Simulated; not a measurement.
## Is ZrAgGe in the AlB2 type a stable metal?

The plan: relax ZrAgGe in the AlB2 type, check its phonons, and, if the lattice is stable, compute its Eliashberg function and ρ(T).

Calculated with an electronic-structure code; DFT PBEsol, scalar-relativistic, plane waves, PAW; PAW set soft_1.

The structure was built from a prototype and need not be the compound's stable phase.

## Step 1: The starting structure

It takes space group P-6m2 (No. 187, hexagonal). Conventional cell: a = 4.106 Å, b = 4.106 Å, c = 4.311 Å, α = 90.00°, β = 90.00°, γ = 120.00°. Zr has 6 Ge at 3.20 Å and 6 Ag at 3.20 Å nearest. Ge has 3 Ag at 2.37 Å and 6 Zr at 3.20 Å nearest. Nearest to Ag lie 3 Ge at 2.37 Å and 6 Zr at 3.20 Å. Farther neighbours are not listed.

## Step 2: Relaxation

Lattice constant and positions set the bands and the force constants, so the cell is relaxed first.

File input.yaml:

```yaml
crystal:
  lattice:
    - [4.10604, 0.0, 0.0]
    - [-2.05302, 3.55594, 0.0]
    - [0.0, 0.0, 4.31134]
  atoms:
    - { symbol: Zr, position: [0.0, 0.0, 0.0] }
    - { symbol: Ge, position: [0.33333333, 0.66666667, 0.5] }
    - { symbol: Ag, position: [0.66666667, 0.33333333, 0.5] }
kpoints:
  mp_grid: { grid: [9, 9, 8] }
hamiltonian:
  xc: pbesol
  pseudopotentials: { kind: paw, paw: { folder: soft_1 }, xc_functional: pbe }
scf:
  occupations: { method: gaussian, width: 0.1 }
output:
  forces: true
  stress: true
  eigenvalues: true
relax:
  adjacent_minimum: "off"
  f_tol: 0.005
  max_steps: 80
  cell: { stress_tol: 0.05 }
```

Launch:

```sh
$ dft run input.yaml --threads 4 --pin off --max-ram 12288MiB --backend cpu --events-out ev --progress --plain --runs-dir out
```

Numbers of over 12 decimals in the logs are rounded to 6 here.

What it wrote:

```text
Engine: dft, aarch64-unknown-linux-gnu
Pseudopotentials: kind: paw
Pseudopotential: Zr, paw, valence charge 12, recommended cutoff 420 eV (normal), soft_1/Zr.paw
Pseudopotential: Ge, paw, valence charge 14, recommended cutoff 420 eV (normal), soft_1/Ge.paw
Pseudopotential: Ag, paw, valence charge 19, recommended cutoff 420 eV (normal), soft_1/Ag.paw
Functional definition: PBEsol
  exchange = pbesol_x
  correlation = pbesol_c
Crystal: 3 atoms, lattice volume = 62.949 Å³
Basis set: ecut = 420 eV, 1203 PW (Γ), exchange–correlation on 60×60×60 points (8 copies of the dense FFT grid, shifted against one another)
Bands: 27, of which v1, the nominal top of the filled ones, is band 23 counted from 1 (22 counted from 0)
Symmetry: 12 space group operations
Space group: P-6m2 (ITA 187), of the structure as read, at distance tolerance 4.0e-5 Å
k-points: 60 of 648 (time reversal used)
Non-local potential: Zr, projectors of the file, l = 0: 3, l = 1: 2, l = 2: 2, l = 3: 1
Non-local potential: Ge, projectors of the file, l = 0: 2, l = 1: 2, l = 2: 3, l = 3: 1
Non-local potential: Ag, projectors of the file, l = 0: 3, l = 1: 2, l = 2: 2, l = 3: 1
PAW form: soft (Blöchl's): semilocal exchange-correlation on the pseudo side does not see the compensation charge
PAW frozen core: Zr, regenerated for the run's functional, and the local potential with it (the file was generated under x = pbe(κ = 0.804, μ = 0.219515), c = pbe(β = 0.066725))
PAW frozen core: Ge, regenerated for the run's functional, and the local potential with it (the file was generated under x = pbe(κ = 0.804, μ = 0.219515), c = pbe(β = 0.066725))
PAW frozen core: Ag, regenerated for the run's functional, and the local potential with it (the file was generated under x = pbe(κ = 0.804, μ = 0.219515), c = pbe(β = 0.066725))
PAW one-centre angular grid: Zr, 590 points (default); XC on 64 Gauss nodes
PAW one-centre angular grid: Ge, 590 points (default); XC on 64 Gauss nodes
PAW one-centre angular grid: Ag, 590 points (default); XC on 64 Gauss nodes
Initial density: superposition of atomic densities (chi_scale 0.1, normalization cell, long waves kept (reshape's long-wave potential 0.00 eV rms))
Initial wavefunctions: pseudopotential atomic-orbital guess
Functional: x = pbesol(κ = 0.804, μ = 0.123457), c = pbesol(β = 0.046)
SCF iter   1: F=—  HF=-15907.664275 eV  |F-HF|=—  |Δ(HF+E_count)|=         —  Δρ=1.47e-1  dr2=2.08e1  ethr=3.10e-3  ⟨swp⟩=5.2  Hψ=5793  notcnv=0
preconditioner: auto → Kerker (q_TF=auto, 2.580 Å⁻¹)  [metal: Δε(μ)=0.012 eV  Ē_g=11.737 eV  σ=0.100 eV  W_gap=0.07  n_scr=20 (ndim 8)  ℏωp=25.2 eV  f_vac=0.000  D(μ)=2.66/eV (n_scr^D=20)]
SCF iter   2: F=—  HF=-15905.434552 eV  |F-HF|=—  |Δ(HF+E_count)|=    2.23e0  Δρ=6.11e-2  dr2=4.46e0  ethr=3.10e-3  ⟨swp⟩=2.0  Hψ=3653  notcnv=0  defer=6
SCF iter   3: F=—  HF=-15904.757846 eV  |F-HF|=—  |Δ(HF+E_count)|=   6.77e-1  Δρ=1.89e-2  dr2=5.52e-1  ethr=3.10e-3  ⟨swp⟩=2.0  Hψ=2619  notcnv=0  defer=5
SCF iter   4: F=—  HF=-15904.649377 eV  |F-HF|=—  |Δ(HF+E_count)|=   1.08e-1  Δρ=4.56e-3  dr2=3.16e-2  ethr=1.23e-3  ⟨swp⟩=2.0  Hψ=2347  notcnv=0  defer=8
SCF iter   5: F=—  HF=-15904.639802 eV  |F-HF|=—  |Δ(HF+E_count)|=   9.58e-3  Δρ=2.25e-3  dr2=3.98e-3  ethr=7.03e-5  ⟨swp⟩=2.0  Hψ=2502  notcnv=0  defer=8
SCF iter   6: F=—  HF=-15904.637829 eV  |F-HF|=—  |Δ(HF+E_count)|=   1.97e-3  Δρ=5.50e-4  dr2=2.39e-4  ethr=8.85e-6  ⟨swp⟩=2.0  Hψ=2480  notcnv=0  defer=8
SCF iter   7: F=—  HF=-15904.637813 eV  |F-HF|=—  |Δ(HF+E_count)|=   1.59e-5  Δρ=1.71e-4  dr2=3.54e-5  ethr=5.31e-7  ⟨swp⟩=2.1  Hψ=2266  notcnv=0  defer=8
SCF iter   8: F=—  HF=-15904.637810 eV  |F-HF|=—  |Δ(HF+E_count)|=   3.24e-6  Δρ=3.57e-5  dr2=1.54e-6  ethr=7.86e-8  ⟨swp⟩=2.0  Hψ=2183  notcnv=0  defer=8
SCF iter   9: F=-15904.637810 eV  HF=-15904.637810 eV  |F-HF|=6.01e-8  |Δ(HF+E_count)|=   2.87e-7  Δρ=8.96e-6  dr2=7.54e-8  ethr=2.22e-10  ⟨swp⟩=3.5  Hψ=6861  notcnv=0
SCF 1 converged in 9 iterations: F = -15904.637810 eV  dr2 = 7.54e-8
  greatest PAW one-centre occupation: 1.002 electrons in one spin orbital (limit 2), on the Ag atom at site 2 (counted from 0), in its partial waves of l = 0
relax step   1: F+E_penalty+E_count = -15904.63780967 eV  Δ(F+E_penalty+E_count) = +0.000e0 eV  max|allowed force component| = 1.604e-16 eV/Å  Δτ_max = 0.0000 Å  P = -6.741 GPa  Ω = 62.949 Å³  (9 SCF iters, dr2 threshold 1.00e-7 eV, accepted)
Crystal: 3 atoms, lattice volume = 60.021 Å³
Basis set: ecut = 420 eV, 1177 PW (Γ), exchange–correlation on 60×60×60 points (8 copies of the dense FFT grid, shifted against one another)
Initial density: handed on by an earlier stage of this run
Initial wavefunctions: those handed on with the density
iter 1 solved again at ethr=1.36e-4 eV; its pass at ethr=3.10e-3 eV (dr2=6.12e-2 eV) is discarded
SCF iter   1: F=—  HF=-15904.988606 eV  |F-HF|=—  |Δ(HF+E_count)|=         —  Δρ=7.32e-3  dr2=6.13e-2  ethr=1.36e-4  ⟨swp⟩=1.0  Hψ=7871  notcnv=0
preconditioner: auto → Kerker (q_TF=auto, 2.600 Å⁻¹)  [metal: Δε(μ)=0.039 eV  Ē_g=16.255 eV  σ=0.100 eV  W_gap=0.22  n_scr=20 (ndim 8)  ℏωp=28.4 eV  f_vac=0.000  D(μ)=1.45/eV (n_scr^D=8)]
SCF iter   2: F=—  HF=-15904.976988 eV  |F-HF|=—  |Δ(HF+E_count)|=   1.16e-2  Δρ=2.58e-3  dr2=5.12e-3  ethr=1.36e-4  ⟨swp⟩=2.0  Hψ=2049  notcnv=0
SCF iter   3: F=—  HF=-15904.975868 eV  |F-HF|=—  |Δ(HF+E_count)|=   1.12e-3  Δρ=1.28e-3  dr2=1.26e-3  ethr=1.14e-5  ⟨swp⟩=1.6  Hψ=1677  notcnv=0
SCF iter   4: F=—  HF=-15904.975564 eV  |F-HF|=—  |Δ(HF+E_count)|=   3.05e-4  Δρ=2.94e-4  dr2=4.58e-5  ethr=2.80e-6  ⟨swp⟩=2.0  Hψ=2174  notcnv=0
SCF iter   5: F=—  HF=-15904.975557 eV  |F-HF|=—  |Δ(HF+E_count)|=   7.19e-6  Δρ=6.68e-5  dr2=3.75e-6  ethr=1.02e-7  ⟨swp⟩=2.0  Hψ=2824  notcnv=0
SCF iter   6: F=—  HF=-15904.975555 eV  |F-HF|=—  |Δ(HF+E_count)|=   1.58e-6  Δρ=4.01e-5  dr2=1.13e-6  ethr=8.33e-9  ⟨swp⟩=2.0  Hψ=2466  notcnv=0
SCF iter   7: F=-15904.975554 eV  HF=-15904.975555 eV  |F-HF|=7.09e-8  |Δ(HF+E_count)|=   4.13e-7  Δρ=1.29e-5  dr2=1.59e-7  ethr=6.67e-10  ⟨swp⟩=3.0  Hψ=6163  notcnv=0
SCF 2 converged in 7 iterations: F = -15904.975554 eV  dr2 = 1.59e-7
relax step   2: F+E_penalty+E_count = -15904.97555449 eV  Δ(F+E_penalty+E_count) = -3.377e-1 eV  max|allowed force component| = 2.899e-16 eV/Å  Δτ_max = 0.0000 Å  P = -4.227 GPa  Ω = 60.021 Å³  energy of the carried Pulay correction = +6.944e-4 eV  (7 SCF iters, dr2 threshold 3.00e-7 eV, accepted)
Crystal: 3 atoms, lattice volume = 57.610 Å³
Basis set: ecut = 420 eV, 1141 PW (Γ), exchange–correlation on 60×60×60 points (8 copies of the dense FFT grid, shifted against one another)
[...]
SCF iter   5: F=—  HF=-15905.222690 eV  |F-HF|=—  |Δ(HF+E_count)|=   2.77e-5  Δρ=1.57e-4  dr2=1.68e-5  ethr=1.84e-7  ⟨swp⟩=2.0  Hψ=2478  notcnv=0
SCF iter   6: F=—  HF=-15905.222683 eV  |F-HF|=—  |Δ(HF+E_count)|=   7.36e-6  Δρ=6.06e-5  dr2=2.42e-6  ethr=3.73e-8  ⟨swp⟩=2.0  Hψ=2470  notcnv=0
SCF iter   7: F=-15905.222682 eV  HF=-15905.222682 eV  |F-HF|=8.20e-8  |Δ(HF+E_count)|=   3.03e-7  Δρ=1.49e-5  dr2=1.46e-7  ethr=6.67e-10  ⟨swp⟩=3.0  Hψ=6530  notcnv=0
SCF 3 converged in 7 iterations: F = -15905.222682 eV  dr2 = 1.46e-7
relax step   3: F+E_penalty+E_count = -15905.22268240 eV  Δ(F+E_penalty+E_count) = -2.471e-1 eV  max|allowed force component| = 3.762e-16 eV/Å  Δτ_max = 0.0000 Å  P = -1.912 GPa  Ω = 57.610 Å³  energy of the carried Pulay correction = +1.270e-3 eV  (7 SCF iters, dr2 threshold 3.00e-7 eV, accepted)
[...]
relax step   4: F+E_penalty+E_count = -15905.38256640 eV  Δ(F+E_penalty+E_count) = -1.599e-1 eV  max|allowed force component| = 2.961e-16 eV/Å  Δτ_max = 0.0000 Å  P = -0.138 GPa  Ω = 55.669 Å³  energy of the carried Pulay correction = +1.724e-3 eV  (7 SCF iters, dr2 threshold 3.00e-7 eV, accepted)
[...]
relax step   5: F+E_penalty+E_count = -15905.51177460 eV  Δ(F+E_penalty+E_count) = -1.292e-1 eV  max|allowed force component| = 1.974e-16 eV/Å  Δτ_max = 0.0000 Å  P = -0.264 GPa  Ω = 54.574 Å³  energy of the carried Pulay correction = +1.917e-3 eV  (7 SCF iters, dr2 threshold 3.00e-7 eV, accepted)
[...]
relax step   6: F+E_penalty+E_count = -15905.61842261 eV  Δ(F+E_penalty+E_count) = -1.066e-1 eV  max|allowed force component| = 3.639e-16 eV/Å  Δτ_max = 0.0000 Å  P = +1.547 GPa  Ω = 52.931 Å³  energy of the carried Pulay correction = +2.302e-3 eV  (7 SCF iters, dr2 threshold 3.00e-7 eV, accepted)
[...]
relax step   7: F+E_penalty+E_count = -15905.61922929 eV  Δ(F+E_penalty+E_count) = -8.067e-4 eV  max|allowed force component| = 1.480e-16 eV/Å  Δτ_max = 0.0000 Å  P = -0.730 GPa  Ω = 53.134 Å³  energy of the carried Pulay correction = +2.062e-3 eV  (8 SCF iters, dr2 threshold 3.00e-7 eV, accepted)
[...]
relax step   8: F+E_penalty+E_count = -15905.64940551 eV  Δ(F+E_penalty+E_count) = -3.018e-2 eV  max|allowed force component| = 6.168e-17 eV/Å  Δτ_max = 0.0000 Å  P = +0.209 GPa  Ω = 53.015 Å³  energy of the carried Pulay correction = +2.178e-3 eV  (7 SCF iters, dr2 threshold 3.00e-7 eV, accepted)
[...]
relax step   9: F+E_penalty+E_count = -15905.64963832 eV  Δ(F+E_penalty+E_count) = -2.328e-4 eV  max|allowed force component| = 4.595e-16 eV/Å  Δτ_max = 0.0000 Å  P = +0.009 GPa  Ω = 53.119 Å³  energy of the carried Pulay correction = +2.151e-3 eV  (5 SCF iters, dr2 threshold 3.00e-7 eV, accepted)
Basis set: ecut = 420 eV, 1049 PW (Γ), exchange–correlation on 60×60×48 points (8 copies of the dense FFT grid, shifted against one another)
Initial wavefunctions: pseudopotential atomic-orbital guess (no wavefunctions were taken with the density)
iter 1 solved again at ethr=2.20e-8 eV; its pass at ethr=3.10e-3 eV (dr2=9.91e-6 eV) is discarded
SCF iter   1: F=—  HF=-15905.650450 eV  |F-HF|=—  |Δ(HF+E_count)|=         —  Δρ=2.65e-4  dr2=2.30e-6  ethr=2.20e-8  ⟨swp⟩=3.1  Hψ=10597  notcnv=0
preconditioner: auto → Kerker (q_TF=auto, 2.654 Å⁻¹)  [metal: Δε(μ)=0.050 eV  Ē_g=16.683 eV  σ=0.100 eV  W_gap=0.27  n_scr=20 (ndim 8)  ℏωp=30.1 eV  f_vac=0.000  D(μ)=1.65/eV (n_scr^D=8)]
SCF iter   2: F=—  HF=-15905.650444 eV  |F-HF|=—  |Δ(HF+E_count)|=   6.90e-6  Δρ=1.39e-4  dr2=7.94e-7  ethr=5.11e-9  ⟨swp⟩=2.0  Hψ=2276  notcnv=0
SCF iter   3: F=—  HF=-15905.650447 eV  |F-HF|=—  |Δ(HF+E_count)|=   3.11e-6  Δρ=3.55e-5  dr2=6.08e-8  ethr=1.76e-9  ⟨swp⟩=2.5  Hψ=2777  notcnv=0
SCF iter   4: F=—  HF=-15905.650447 eV  |F-HF|=—  |Δ(HF+E_count)|=   2.02e-7  Δρ=3.60e-6  dr2=3.88e-9  ethr=1.35e-10  ⟨swp⟩=2.0  Hψ=2485  notcnv=0
SCF iter   5: F=—  HF=-15905.650447 eV  |F-HF|=—  |Δ(HF+E_count)|=   1.36e-9  Δρ=1.22e-6  dr2=9.92e-10  ethr=8.61e-12  ⟨swp⟩=2.0  Hψ=2954  notcnv=0
SCF iter   6: F=—  HF=-15905.650447 eV  |F-HF|=—  |Δ(HF+E_count)|=  2.20e-10  Δρ=3.46e-7  dr2=8.42e-11  ethr=2.20e-12  ⟨swp⟩=2.0  Hψ=2481  notcnv=0
SCF iter   7: F=-15905.650447 eV  HF=-15905.650447 eV  |F-HF|=7.28e-12  |Δ(HF+E_count)|=  1.46e-11  Δρ=1.10e-7  dr2=5.99e-12  ethr=1.00e-12  ⟨swp⟩=5.0  Hψ=6499  notcnv=0
SCF 10 converged in 7 iterations: F = -15905.650447 eV  dr2 = 5.99e-12
relax step  10: F+E_penalty+E_count = -15905.65044686 eV  Δ(F+E_penalty+E_count) = -8.085e-4 eV  max|allowed force component| = 4.410e-16 eV/Å  Δτ_max = 0.0000 Å  P = +0.017 GPa  Ω = 53.119 Å³  stress off target by 3.11e-2 GPa  SCF on the basis re-selected at this cell (its energy is not comparable with the rows above)  (7 SCF iters)
basis re-selected at this cell: Δ(F+E_penalty+E_count) = -8.085e-4 eV, ΔP = +0.008 GPa vs the last step (what re-selecting the basis moved, of the pressure what is left beyond the Pulay correction that the steps carried, after the strain that the cell walked since its last selection, with what the two solves' SCF thresholds leave and, on support functions, any second-order correction that the steps lacked; it is no measure of the basis error at this ecutwfc). The dense FFT grid was sized anew with the basis: this SCF ran on 30×30×24 points, the steps before it on 30×30×30, so part of this shift can come from that change (see relax.cell in the input reference). [rest of the remark cut]
SCF converged after 7 iterations
Free energy (F): -15905.650447 eV
Harris-Foulkes:  -15905.650447 eV  (|F-HF|=7.28e-12)
Internal energy: -15905.642204 eV  (E = F + TS)
E sigma→0 (E₀):  -15905.646326 eV
Entropy (-TS):   -0.008243 eV (-2.748 meV/atom)
Fermi energy:    16.227018 eV
--- Per-component energies (eV) ---
  E_band       = -401.604964
  E_kinetic    = 877.734925
  E_local      = -4771.658658  (includes V_loc(G=0)·N_el)
  E_nonlocal   = 329.361750
  E_hartree    = 2249.722784
  E_xc         = -385.159183
  E_vxc        = -451.652564  (∫ρ·V_xc dr)
  E_paw        = -8768.813560  (= ΣΔE_a)
  E_vpaw       = -884.836461  (= ΣTr[D̂ρ^β])
  E_aug_tail   = 0.000352  (compensation charges beyond the density's cutoff)
  E_ewald      = -5438.237012
  E_core_change = 1.406399  (= ΣΔE_core)
  E_smearing   = -0.008243  (= −TS)
  E_closure    = -0.000000  (closes the sum)
  Σ components = -15905.650447   (vs F -15905.650447, Δ=0.00e0)
--- Forces (eV/Å), atoms counted from 1 ---
  atom   1  Zr    -0.00000000     0.00000000     0.00000000
  atom   2  Ge     0.00000000     0.00000000    -0.00000000
  atom   3  Ag    -0.00000000    -0.00000000    -0.00000000
  max |Σ_I F_I| component: 2.68e-16 eV/Å
--- Stress (GPa, compression-positive) ---
        0.031120       0.000000      -0.000000
        0.000000       0.031120       0.000000
       -0.000000       0.000000      -0.010628
  P = ⅓ Tr σ = 0.0172 GPa (0.172 kbar)
--- Band table (eV; the first three rows and the last of 60) ---
  k-point 0: bands = [... 19 lower, 13.8155, 13.8155, 14.5394, 16.8669, 18.7643, 18.7643, 19.4538, 19.7245]
  k-point 1: bands = [... 19 lower, 14.1093, 14.1093, 14.9142, 16.7005, 17.7312, 17.7312, 18.3964, 20.8801]
  k-point 2: bands = [... 19 lower, 14.5459, 14.8905, 14.8905, 16.6317, 16.6808, 16.6808, 18.3473, 20.5949]
  k-point 59: bands = [... 19 lower, 13.0504, 13.0541, 14.1865, 15.1620, 18.0946, 18.3014, 18.9617, 19.4547]
--- Relaxed structure (9 steps of the walk, 9 accepted, 1 SCFs on fresh bases) ---
  F+E_penalty+E_count = -15905.65044686 eV   max|allowed force component| = 4.410e-16 eV/Å   (the final SCF, on the basis selected at the relaxed cell)
  cell:  # Å, volume = 53.1192 Å³
    - [4.409939, 0, 0]
    - [-2.204970, 3.819119, -1.2793721936816864e-17]
    - [0, -1.5511545276303386e-17, 3.153956]
  atoms:
    - { symbol: Zr, position: [0, 0, 0] }
    - { symbol: Ge, position: [0.333333, 0.666667, 0.500000] }
    - { symbol: Ag, position: [0.666667, 0.333333, 0.500000] }
```

Wall time 30 s (4 threads of Arm Neoverse V2, shared host); peak memory 0.49 GiB.

Step by step:

| step | energy less that of the first step (eV) | largest force component (eV/Å) | pressure (GPa) | volume (Å³) |
| --- | --- | --- | --- | --- |
| 1 | 0.0000 | 0.0000 | -6.74 | 62.95 |
| 2 | -0.3377 | 0.0000 | -4.23 | 60.02 |
| 3 | -0.5849 | 0.0000 | -1.91 | 57.61 |
| 4 | -0.7448 | 0.0000 | -0.14 | 55.67 |
| 5 | -0.8740 | 0.0000 | -0.26 | 54.57 |
| 6 | -0.9806 | 0.0000 | 1.55 | 52.93 |
| 7 | -0.9814 | 0.0000 | -0.73 | 53.13 |
| 8 | -1.0116 | 0.0000 | 0.21 | 53.01 |
| 9 | -1.0118 | 0.0000 | 0.01 | 53.12 |
| 10* | -1.0126 | 0.0000 | 0.02 | 53.12 |

Relaxation steps marked * repeat the geometry before them on a plane-wave basis chosen anew for their cell, so energy and pressure can jump there.

The run keeps the 12 symmetry operations that it works with, so distortions that break them were not tested.

| cell as run | before | after | change |
| --- | --- | --- | --- |
| a (Å) | 4.106 | 4.410 | +7.4 % |
| b (Å) | 4.106 | 4.410 | +7.4 % |
| c (Å) | 4.311 | 3.154 | -26.8 % |
| volume (Å³/atom) | 20.98 | 17.71 | -15.6 % |

The relaxed structure:

```xyz
3
Lattice="4.4099 0.0000 0.0000 -2.2050 3.8191 0.0000 0.0000 0.0000 3.1540" Properties=species:S:1:pos:R:3 pbc="T T T"
Zr    0.0000    0.0000    0.0000
Ge    0.0000    2.5461    1.5770
Ag    2.2050    1.2730    1.5770
```

This step gave:

```
pressure          : 0.01720 GPa
volume per atom   : 17.71 Å³/atom
metallic on mesh  : yes
gap on the k-mesh : 0 eV
```

The largest force is now zero by symmetry and the largest stress component 0.031 GPa.

## Step 3: Relaxing cell and atoms

The relaxation is repeated from the new cell as a check.

input.yaml, the sections that differ from step 2:

```yaml
crystal:
  lattice:
    - [4.4099391778, 0.0, 0.0]
    - [-2.2049695889, 3.8191193571, 0.0]
    - [0.0, 0.0, 3.1539558257]
  atoms:
    - { symbol: Zr, position: [0.0, 0.0, 0.0] }
    - { symbol: Ge, position: [0.3333333333, 0.6666666667, 0.5] }
    - { symbol: Ag, position: [0.6666666667, 0.3333333333, 0.5] }
kpoints:
  mp_grid: { grid: [9, 9, 10] }
# hamiltonian, scf, output, relax: as in step 2
```

What it wrote:

```text
[the first part of the log is left out]
  E_paw        = -8768.827145  (= ΣΔE_a)
  E_vpaw       = -884.874600  (= ΣTr[D̂ρ^β])
  E_aug_tail   = 0.000365  (compensation charges beyond the density's cutoff)
  E_ewald      = -5432.702164
  E_core_change = 1.406399  (= ΣΔE_core)
  E_smearing   = -0.009547  (= −TS)
  E_closure    = 0.000000  (closes the sum)
  Σ components = -15905.644691   (vs F -15905.644691, Δ=0.00e0)
[...]
--- Stress (GPa, compression-positive) ---
       -0.000274       0.000000      -0.000000
        0.000000      -0.000274      -0.000000
       -0.000000      -0.000000      -0.003858
  P = ⅓ Tr σ = -0.0015 GPa (-0.015 kbar)
--- Band table (eV; the first three rows and the last of 72) ---
[...]
--- Relaxed structure (4 steps of the walk, 4 accepted, 1 SCFs on fresh bases) ---
[...]
cell:  # Å, volume = 53.1812 Å³
    - [4.396236, 0.0, 0.0]
    - [-2.198118, 3.807252, 0.0]
    - [0.0, 0.0, 3.177350]
  atoms:
    - { symbol: Zr, position: [0, 0, 0.0] }
    - { symbol: Ge, position: [0.333333, 0.666667, 0.5] }
    - { symbol: Ag, position: [0.666667, 0.333333, 0.5] }
```

Wall time 15 s (4 threads); peak memory 0.48 GiB.

Relaxation path:

| step | energy less that of the first step (eV) | largest force component (eV/Å) | pressure (GPa) | volume (Å³) |
| --- | --- | --- | --- | --- |
| 1 | 0.0000 | 0.0000 | -0.02 | 53.12 |
| 2 | -0.0008 | 0.0000 | -0.53 | 53.41 |
| 3 | -0.0011 | 0.0000 | 0.44 | 53.02 |
| 4 | -0.0013 | 0.0000 | 0.00 | 53.18 |
| 5 | -0.0013 | 0.0000 | 0.00 | 53.18 |

The log counts 1 steps on a newly chosen plane-wave basis, not all of them marked here; energy and pressure can jump at such steps.

| conventional cell, symmetrised | before | after | change |
| --- | --- | --- | --- |
| a (Å) | 4.410 | 4.396 | -0.3 % |
| b (Å) | 4.410 | 4.396 | -0.3 % |
| c (Å) | 3.154 | 3.177 | +0.7 % |
| volume (Å³/atom) | 17.71 | 17.73 | +0.1 % |

Final coordinates:

```xyz
3
Lattice="4.3962 0.0000 0.0000 -2.1981 3.8073 0.0000 0.0000 0.0000 3.1774" Properties=species:S:1:pos:R:3 pbc="T T T"
Zr    0.0000    0.0000    0.0000
Ge    0.0000    2.5382    1.5887
Ag    2.1981    1.2691    1.5887
```

Numbers from this step:

* pressure: -0.001468 GPa
* volume per atom: 17.73 Å³/atom

The largest force is now zero by symmetry and the largest stress component 0.0039 GPa.

(Part 1 of 3 ends here.)

[Logs are printed without paths, hosts, clocks, repeated set-up lines and the standing remarks that a program may print on its own settings, such as how far it seeks lower states.]

[Hosts, paths, dates, database ids (printed as entryN), source tags and the programs' standing remarks are cut or masked in the printed files.]
